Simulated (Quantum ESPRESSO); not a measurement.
# 1T-SnS2, 2 layers, AA stacking: a series in biaxial strain, part 4 of 7

What law, if any, do the results for 1T-SnS2, 2 layers, AA stacking follow against biaxial strain?

Quantum ESPRESSO 7.5; plane-wave DFT, PBE, GBRV ultrasoft pseudopotentials.

So far. Step 2 (Variable-cell relaxation of the reference):  The last row is no step: it is a fresh SCF in the final cell with a new plane-wave basis, +22 meV from the row before, a sign that the cell is biased by the basis (Pulay stress). Step 3 (Relaxing the ions, -4 %): The relaxation lowers the energy by 11 meV an atom.

## Step 6: Bands along a path, -4 %

Bands along a path place the edges.

m0.bands.in

```
&control
  prefix = 'm0.bands'
  outdir = './out'
  pseudo_dir = './pseudo'
  calculation = 'bands'
/
&system
  ibrav = 0
  nat = 6
  ntyp = 2
  ecutwfc = 40
  ecutrho = 200
  occupations = 'smearing'
  smearing = 'fd'
  degauss = 0.002
  nbnd = 32
/
&electrons
  conv_thr = 1e-07
  mixing_beta = 0.4
  electron_maxstep = 120
  mixing_mode = 'plain'
/
ATOMIC_SPECIES
  S   32.0600  s_pbe_v1.4.uspp.F.UPF
  Sn  118.7100  sn_pbe_v1.4.uspp.F.UPF
CELL_PARAMETERS angstrom
  3.50222923104000 0.00000000000000 0.00000000000000
  -1.75111461504000 3.03301948320000 0.00000000000000
  0.00000000000000 0.00000000000000 21.83033368500000
ATOMIC_POSITIONS crystal
  S   0.666666666700 0.333333333300 0.290436139500
  Sn  0.000000000000 0.000000000000 0.360972263900
  S   0.333333333300 0.666666666700 0.431441720900
  S   0.666666666700 0.333333333300 0.568558279100
  Sn  0.000000000000 0.000000000000 0.639027736100
  S   0.333333333300 0.666666666700 0.709563860500
K_POINTS crystal_b
4
  0.0000000000 0.0000000000 0.0000000000 12
  0.5000000000 0.0000000000 0.0000000000 12
  0.3333333333 0.3333333333 0.0000000000 12
  0.0000000000 0.0000000000 0.0000000000 1
```

Started as:

```console
$ cp -r out/m0.scf.save out/m0.bands.save
$ cp out/m0.scf.xml out/m0.bands.xml
$ OMP_NUM_THREADS=1 mpirun -n 4 pw.x -nk 4 -in m0.bands.in > m0.bands.out
```

What it wrote:

```text
[banner, memory and clock lines left out]
Program PWSCF v.7.5 starts

          URL

     Atomic positions and unit cell read from directory:
     ./out/m0.bands.save/

     Message from routine setup:
     using ibrav=0 with symmetry is DISCOURAGED, use correct ibrav instead

     G-vector sticks info

     bravais-lattice index     =            0
     lattice parameter (alat)  =       6.6183  a.u.
     unit-cell volume          =    1564.8645 (a.u.)^3
     number of atoms/cell      =            6
     number of atomic types    =            2
     number of electrons       =        52.00
     number of Kohn-Sham states=           32
     kinetic-energy cutoff     =      40.0000  Ry
     charge density cutoff     =     200.0000  Ry
     Exchange-correlation=  SLA  PW   PBX  PBC
                           (   1   4   3   4   0   0   0)

     celldm(1)=   6.618254  celldm(2)=   0.000000  celldm(3)=   0.000000
     celldm(4)=   0.000000  celldm(5)=   0.000000  celldm(6)=   0.000000

     crystal axes: (cart. coord. in units of alat)
               a(1) = (   1.000000   0.000000   0.000000 )
               a(2) = (  -0.500000   0.866025   0.000000 )
               a(3) = (   0.000000   0.000000   6.233268 )

     reciprocal axes: (cart. coord. in units 2 pi/alat)
               b(1) = (  1.000000  0.577350 -0.000000 )
               b(2) = (  0.000000  1.154701  0.000000 )
               b(3) = (  0.000000 -0.000000  0.160429 )

     PseudoPot. # 1 for S  read from file:
     ./pseudo/s_pbe_v1.4.uspp.F.UPF
     Pseudo is Ultrasoft + core correction, Zval =  6.0
     Generated by new atomic code, or converted to UPF format
     Using radial grid of  907 points,  6 beta functions with:
                l(1) =   0
                l(2) =   0
                l(3) =   1
                l(4) =   1
                l(5) =   2
                l(6) =   2
     Q(r) pseudized with  8 coefficients,  rinner =    1.300   1.300   1.300
                                                       1.300   1.300

     PseudoPot. # 2 for Sn read from file:
     ./pseudo/sn_pbe_v1.4.uspp.F.UPF
     Pseudo is Ultrasoft + core correction, Zval = 14.0
     Generated by new atomic code, or converted to UPF format
     Using radial grid of  891 points,  6 beta functions with:
                l(1) =   0
                l(2) =   0
                l(3) =   1
                l(4) =   1
                l(5) =   2
                l(6) =   2
     Q(r) pseudized with  8 coefficients,  rinner =    1.350   1.350   1.350
                                                       1.350   1.350

     atomic species   valence    mass     pseudopotential
     S                 6.00    32.06000     S ( 1.00)
     Sn               14.00   118.71000     Sn( 1.00)

     12 Sym. Ops., with inversion, found

   Cartesian axes

     site n.     atom                  positions (alat units)
         1        S      tau(   1) = (   0.5000000   0.2886751   1.8103663  )
         2        Sn     tau(   2) = (   0.0000000   0.0000000   2.2500369  )
         3        S      tau(   3) = (   0.0000000   0.5773503   2.6892919  )
         4        S      tau(   4) = (   0.5000000   0.2886751   3.5439762  )
         5        Sn     tau(   5) = (   0.0000000   0.0000000   3.9832312  )
         6        S      tau(   6) = (   0.0000000   0.5773503   4.4229018  )

     number of k points=    37  Fermi-Dirac smearing, width (Ry)=  0.0020
                       cart. coord. in units 2pi/alat
        k(    1) = (   0.0000000   0.0000000   0.0000000), wk =   0.0540541
        k(    2) = (   0.0416667   0.0240563   0.0000000), wk =   0.0540541
        k(    3) = (   0.0833333   0.0481125   0.0000000), wk =   0.0540541
        k(    4) = (   0.1250000   0.0721688   0.0000000), wk =   0.0540541
        k(    5) = (   0.1666667   0.0962250   0.0000000), wk =   0.0540541
        k(    6) = (   0.2083333   0.1202813   0.0000000), wk =   0.0540541
        k(    7) = (   0.2500000   0.1443376   0.0000000), wk =   0.0540541
        k(    8) = (   0.2916667   0.1683938   0.0000000), wk =   0.0540541
        k(    9) = (   0.3333333   0.1924501   0.0000000), wk =   0.0540541
        k(   10) = (   0.3750000   0.2165064   0.0000000), wk =   0.0540541
        k(   11) = (   0.4166667   0.2405626   0.0000000), wk =   0.0540541
        k(   12) = (   0.4583333   0.2646189   0.0000000), wk =   0.0540541
        k(   13) = (   0.5000000   0.2886751   0.0000000), wk =   0.0540541
        k(   14) = (   0.4861111   0.3127314   0.0000000), wk =   0.0540541
        k(   15) = (   0.4722222   0.3367877   0.0000000), wk =   0.0540541
        k(   16) = (   0.4583333   0.3608439   0.0000000), wk =   0.0540541
        k(   17) = (   0.4444444   0.3849002   0.0000000), wk =   0.0540541
        k(   18) = (   0.4305556   0.4089564   0.0000000), wk =   0.0540541
        k(   19) = (   0.4166667   0.4330127   0.0000000), wk =   0.0540541
        k(   20) = (   0.4027778   0.4570690   0.0000000), wk =   0.0540541
        k(   21) = (   0.3888889   0.4811252   0.0000000), wk =   0.0540541
        k(   22) = (   0.3750000   0.5051815   0.0000000), wk =   0.0540541
        k(   23) = (   0.3611111   0.5292377   0.0000000), wk =   0.0540541
        k(   24) = (   0.3472222   0.5532940   0.0000000), wk =   0.0540541
        k(   25) = (   0.3333333   0.5773503   0.0000000), wk =   0.0540541
        k(   26) = (   0.3055556   0.5292377   0.0000000), wk =   0.0540541
        k(   27) = (   0.2777778   0.4811252   0.0000000), wk =   0.0540541
        k(   28) = (   0.2500000   0.4330127   0.0000000), wk =   0.0540541
        k(   29) = (   0.2222222   0.3849002   0.0000000), wk =   0.0540541
        k(   30) = (   0.1944444   0.3367877   0.0000000), wk =   0.0540541
        k(   31) = (   0.1666667   0.2886751   0.0000000), wk =   0.0540541
        k(   32) = (   0.1388889   0.2405626   0.0000000), wk =   0.0540541
        k(   33) = (   0.1111111   0.1924501   0.0000000), wk =   0.0540541
        k(   34) = (   0.0833333   0.1443376   0.0000000), wk =   0.0540541
        k(   35) = (   0.0555556   0.0962250   0.0000000), wk =   0.0540541
        k(   36) = (   0.0277778   0.0481125   0.0000000), wk =   0.0540541
        k(   37) = (   0.0000000   0.0000000   0.0000000), wk =   0.0540541

     Dense  grid:    74603 G-vectors     FFT dimensions: (  30,  30, 192)

     Smooth grid:    53381 G-vectors     FFT dimensions: (  27,  27, 180)

     The potential is recalculated from file :
     ./out/m0.bands.save/charge-density

     negative rho (up, down):  3.168E-05 0.000E+00
     Starting wfcs are   34 randomized atomic wfcs

     Band Structure Calculation
     Davidson diagonalization with overlap

[...]
0.6299   0.7376   2.7149   2.9274   5.8597   5.9492   6.6825   7.0950

          k = 0.4583 0.3608 0.0000 (  6674 PWs)   bands (ev):

   -19.9185 -19.9184 -19.7877 -19.7876 -19.7699 -19.7699 -19.6972 -19.6972
   -19.6792 -19.6791 -10.7482 -10.7002 -10.1542 -10.1230  -5.8954  -5.8247
    -3.8032  -3.6069  -1.7162  -1.4771  -1.3936  -1.2539   0.0511   0.3141
     0.5276   0.5883   2.8786   3.0476   5.9571   6.1460   6.8155   7.2013

          k = 0.4444 0.3849 0.0000 (  6690 PWs)   bands (ev):

   -19.9130 -19.9128 -19.7846 -19.7846 -19.7751 -19.7751 -19.7004 -19.7004
   -19.6797 -19.6796 -10.7097 -10.6629 -10.1398 -10.1101  -5.8906  -5.8305
    -3.7485  -3.5514  -1.8004  -1.6707  -1.5524  -1.3316   0.0428   0.2682
     0.4197   0.4607   3.0672   3.1718   6.0550   6.3725   6.9855   7.1900

          k = 0.4306 0.4090 0.0000 (  6678 PWs)   bands (ev):

   -19.9062 -19.9060 -19.7815 -19.7814 -19.7808 -19.7807 -19.7044 -19.7044
   -19.6802 -19.6802 -10.6616 -10.6166 -10.1236 -10.0959  -5.8871  -5.8401
    -3.6788  -3.4808  -1.9909  -1.8810  -1.6277  -1.4385   0.0288   0.1166
     0.3271   0.4269   3.2577   3.2767   6.1419   6.5802   7.0826   7.0931

          k = 0.4167 0.4330 0.0000 (  6662 PWs)   bands (ev):

   -19.8983 -19.8982 -19.7889 -19.7889 -19.7762 -19.7762 -19.7089 -19.7089
   -19.6809 -19.6808 -10.6050 -10.5623 -10.1074 -10.0824  -5.8864  -5.8548
    -3.5947  -3.3953  -2.2168  -2.0882  -1.6828  -1.5795  -0.0561   0.0115
     0.2603   0.4251   3.3480   3.4324   6.2166   6.6844   7.0101   7.0994

          k = 0.4028 0.4571 0.0000 (  6658 PWs)   bands (ev):

   -19.8897 -19.8896 -19.7973 -19.7972 -19.7710 -19.7710 -19.7139 -19.7139
   -19.6816 -19.6816 -10.5413 -10.5016 -10.0936 -10.0720  -5.8902  -5.8751
    -3.4970  -3.2958  -2.4327  -2.2779  -1.7602  -1.7511  -0.1978  -0.0041
     0.2180   0.4243   3.3827   3.5793   6.2810   6.6240   7.0538   7.0857

          k = 0.3889 0.4811 0.0000 (  6680 PWs)   bands (ev):

   -19.8806 -19.8805 -19.8063 -19.8062 -19.7653 -19.7652 -19.7193 -19.7193
   -19.6824 -19.6824 -10.4723 -10.4363 -10.0849 -10.0678  -5.9006  -5.8994
    -3.3870  -3.1832  -2.6207  -2.4397  -1.9437  -1.8729  -0.2886  -0.0173
     0.1951   0.4177   3.3866   3.6921   6.3352   6.5168   7.0793   7.1198

          k = 0.3750 0.5052 0.0000 (  6686 PWs)   bands (ev):

   -19.8712 -19.8711 -19.8157 -19.8156 -19.7592 -19.7591 -19.7248 -19.7248
   -19.6832 -19.6831 -10.3997 -10.3684 -10.0847 -10.0730  -5.9291  -5.9135
    -3.2668  -3.0593  -2.7713  -2.5670  -2.1440  -2.0180  -0.3248  -0.0362
     0.1916   0.4028   3.3707   3.7692   6.3769   6.4292   7.0843   7.1639

          k = 0.3611 0.5292 0.0000 (  6678 PWs)   bands (ev):

   -19.8618 -19.8617 -19.8252 -19.8251 -19.7529 -19.7529 -19.7304 -19.7304
   -19.6838 -19.6838 -10.3261 -10.3005 -10.0965 -10.0912  -5.9567  -5.9300
    -3.1414  -2.9279  -2.8791  -2.6566  -2.3369  -2.1805  -0.3140  -0.0715
     0.2099   0.3776   3.3474   3.8141   6.3772   6.4014   7.0994   7.1831

          k = 0.3472 0.5533 0.0000 (  6682 PWs)   bands (ev):

   -19.8525 -19.8524 -19.8346 -19.8345 -19.7469 -19.7468 -19.7359 -19.7359
   -19.6843 -19.6842 -10.2544 -10.2358 -10.1254 -10.1233  -5.9779  -5.9444
    -3.0253  -2.9440  -2.7993  -2.7085  -2.4989  -2.3343  -0.2680  -0.1265
     0.2467   0.3414   3.3277   3.8339   6.3630   6.4038   7.1231   7.1789

          k = 0.3333 0.5774 0.0000 (  6666 PWs)   bands (ev):

   -19.8438 -19.8438 -19.8433 -19.8433 -19.7413 -19.7413 -19.7412 -19.7412
   -19.6845 -19.6844 -10.1957 -10.1957 -10.1600 -10.1600  -5.9864  -5.9506
    -2.9666  -2.9666  -2.7277  -2.7277  -2.5728  -2.4138  -0.1982  -0.1982
     0.2947   0.2947   3.3199   3.8384   6.3821   6.3821   7.1540   7.1540

          k = 0.3056 0.5292 0.0000 (  6685 PWs)   bands (ev):

   -19.8595 -19.8594 -19.8271 -19.8271 -19.7510 -19.7510 -19.7328 -19.7328
   -19.6837 -19.6836 -10.3604 -10.3317 -10.0773 -10.0679  -5.9427  -5.9136
    -3.1044  -2.9392  -2.8546  -2.6814  -2.3576  -2.1767  -0.3685  -0.0330
     0.1894   0.3984   3.3565   3.8371   6.2851   6.4841   7.0652   7.2269

          k = 0.2778 0.4811 0.0000 (  6673 PWs)   bands (ev):

   -19.8714 -19.8713 -19.8131 -19.8130 -19.7588 -19.7588 -19.7290 -19.7290
   -19.6818 -19.6818 -10.6187 -10.5737 -10.0378 -10.0033  -5.7988  -5.7830
    -3.2246  -3.0592  -2.7073  -2.5639  -1.9976  -1.8035  -0.5229  -0.0298
     0.2498   0.4799   3.4651   3.8601   6.1848   6.5776   7.0127   7.2847

          k = 0.2500 0.4330 0.0000 (  6689 PWs)   bands (ev):

   -19.8784 -19.8783 -19.8019 -19.8018 -19.7640 -19.7640 -19.7289 -19.7289
   -19.6812 -19.6812 -10.9376 -10.8802 -10.0651 -10.0028  -5.5617  -5.5551
    -3.1998  -3.0650  -2.4670  -2.4372  -1.6106  -1.4043  -0.5862  -0.1352
     0.4335   0.5142   3.6285   3.9199   6.1583   6.5631   7.1098   7.2903

          k = 0.2222 0.3849 0.0000 (  6693 PWs)   bands (ev):

   -19.8802 -19.8800 -19.7940 -19.7940 -19.7663 -19.7663 -19.7305 -19.7305
   -19.6841 -19.6841 -11.2862 -11.2203 -10.1591 -10.0696  -5.2672  -5.2550
    -3.0162  -2.9101  -2.3362  -2.2064  -1.2301  -1.0057  -0.4972  -0.1683
     0.4965   0.5916   3.8224   4.0084   6.2421   6.5331   7.2206   7.2745

          k = 0.1944 0.3368 0.0000 (  6687 PWs)   bands (ev):

   -19.8771 -19.8770 -19.7902 -19.7902 -19.7655 -19.7655 -19.7320 -19.7320
   -19.6914 -19.6914 -11.6363 -11.5651 -10.3061 -10.1930  -4.9732  -4.9262
    -2.6882  -2.6005  -2.2225  -1.9532  -0.8882  -0.6321  -0.2600  -0.0714
     0.4488   0.6999   4.0268   4.1156   6.4268   6.5674   7.0752   7.4071

          k = 0.1667 0.2887 0.0000 (  6661 PWs)   bands (ev):

   -19.8704 -19.8703 -19.7908 -19.7908 -19.7617 -19.7616 -19.7325 -19.7324
   -19.7024 -19.7023 -11.9667 -11.8923 -10.4850 -10.3531  -4.7476  -4.6222
    -2.2558  -2.1570  -1.9896  -1.6892  -0.6304  -0.3034   0.0627   0.1531
     0.4243   0.7610   4.2289   4.2389   6.6436   6.6588   6.8942   7.4184

          k = 0.1389 0.2406 0.0000 (  6673 PWs)   bands (ev):

   -19.8614 -19.8613 -19.7954 -19.7954 -19.7552 -19.7552 -19.7326 -19.7326
   -19.7146 -19.7145 -12.2626 -12.1862 -10.6736 -10.5277  -4.6315  -4.3918
    -1.7825  -1.6078  -1.5425  -1.3593  -0.5075  -0.0360   0.3980   0.4410
     0.4917   0.8005   4.3806   4.4133   6.5918   6.7464   6.8995   7.1933

          k = 0.1111 0.1925 0.0000 (  6705 PWs)   bands (ev):

   -19.8517 -19.8517 -19.8031 -19.8031 -19.7469 -19.7468 -19.7363 -19.7362
   -19.7228 -19.7227 -12.5138 -12.4364 -10.8523 -10.6967  -4.6102  -4.2540
    -1.2638  -0.9905  -0.9502  -0.9275  -0.4855   0.1423   0.6105   0.7159
     0.7305   0.8654   4.5323   4.5339   6.4332   6.7504   6.7603   6.8531

          k = 0.0833 0.1443 0.0000 (  6715 PWs)   bands (ev):

   -19.8429 -19.8429 -19.8124 -19.8124 -19.7448 -19.7447 -19.7379 -19.7379
   -19.7239 -19.7239 -12.7141 -12.6360 -11.0060 -10.8438  -4.6397  -4.1918
    -0.8300  -0.4453  -0.4424  -0.3275  -0.2342   0.2321   0.7696   0.8866
     0.9757   1.0173   4.4966   4.6502   6.4106   6.4252   6.4392   6.7407

          k = 0.0556 0.0962 0.0000 (  6731 PWs)   bands (ev):

   -19.8361 -19.8361 -19.8214 -19.8214 -19.7524 -19.7523 -19.7299 -19.7299
   -19.7232 -19.7232 -12.8595 -12.7810 -11.1234 -10.9570  -4.6824  -4.1735
    -0.7806  -0.0158   0.0858   0.2828   0.3372   0.3385   0.9192   0.9921
     1.1394   1.1706   4.2657   4.6594   5.9854   6.0139   6.6112   6.7518

          k = 0.0278 0.0481 0.0000 (  6739 PWs)   bands (ev):

   -19.8317 -19.8317 -19.8279 -19.8279 -19.7570 -19.7569 -19.7243 -19.7243
   -19.7225 -19.7225 -12.9475 -12.8688 -11.1967 -11.0281  -4.7156  -4.1727
    -0.8117   0.1134   0.5982   0.6294   0.7151   0.7209   1.1005   1.1064
     1.2079   1.2431   3.9700   4.5609   5.5903   5.6242   6.8554   6.8696

          k = 0.0000 0.0000 0.0000 (  6731 PWs)   bands (ev):

   -19.8302 -19.8302 -19.8302 -19.8302 -19.7585 -19.7584 -19.7223 -19.7223
   -19.7223 -19.7223 -12.9770 -12.8982 -11.2217 -11.0523  -4.7278  -4.1740
    -0.8258   0.1256   0.8008   0.8008   0.8466   0.8466   1.1889   1.1889
     1.2451   1.2451   3.8283   4.4952   5.4233   5.4533   6.9330   6.9330

     XML data file, pseudopotentials, collected wavefunctions

                                        0.00s GPU  (     791 calls)
```

Elapsed: 61 s, on 4 MPI ranks of Arm Neoverse V1, shared host; peak memory 0.39 GiB.

Band numbers count within the set of bands kept for display. Electronic bands along the path, in eV, zero at the highest filled level of the SCF mesh; v1 is the highest filled band, c1 the lowest empty one:

| point | v4 | v3 | v2 | v1 | c1 | c2 | c3 | c4 |
| --- | --- | --- | --- | --- | --- | --- | --- | --- |
| Γ | -0.09 | -0.09 | -0.04 | -0.04 | 2.55 | 3.21 | 4.14 | 4.17 |
| halfway | -1.52 | -0.83 | -0.26 | -0.14 | 2.50 | 2.80 | 4.75 | 5.06 |
| M | -1.23 | -1.00 | -0.55 | -0.40 | 1.28 | 1.52 | 4.48 | 4.49 |
| halfway | -1.34 | -1.27 | -1.02 | -0.86 | 2.07 | 2.15 | 4.93 | 5.40 |
| K | -1.48 | -1.48 | -0.99 | -0.99 | 2.04 | 2.56 | 5.10 | 5.10 |
| halfway | -1.22 | -1.13 | -0.86 | -0.52 | 2.95 | 2.96 | 5.36 | 5.38 |
| Γ | -0.09 | -0.09 | -0.04 | -0.04 | 2.55 | 3.21 | 4.14 | 4.17 |

Along this path the valence top lies near Γ and the conduction bottom at M.

[end of part 4 of 7]

[Logs are printed without paths, hosts, clocks, repeated set-up lines and the standing remarks that a program may print on its own settings, such as how far it seeks lower states.]

[Hosts, paths, dates, database ids (printed as entryN), source tags and the programs' standing remarks are cut or masked in the printed files.]

[Maps of the electrostatic potential energy from the unnamed code leave out the sawtooth potential of an applied field or a dipole correction, so their vacuum need not be flat; planar profiles and work functions include it.]
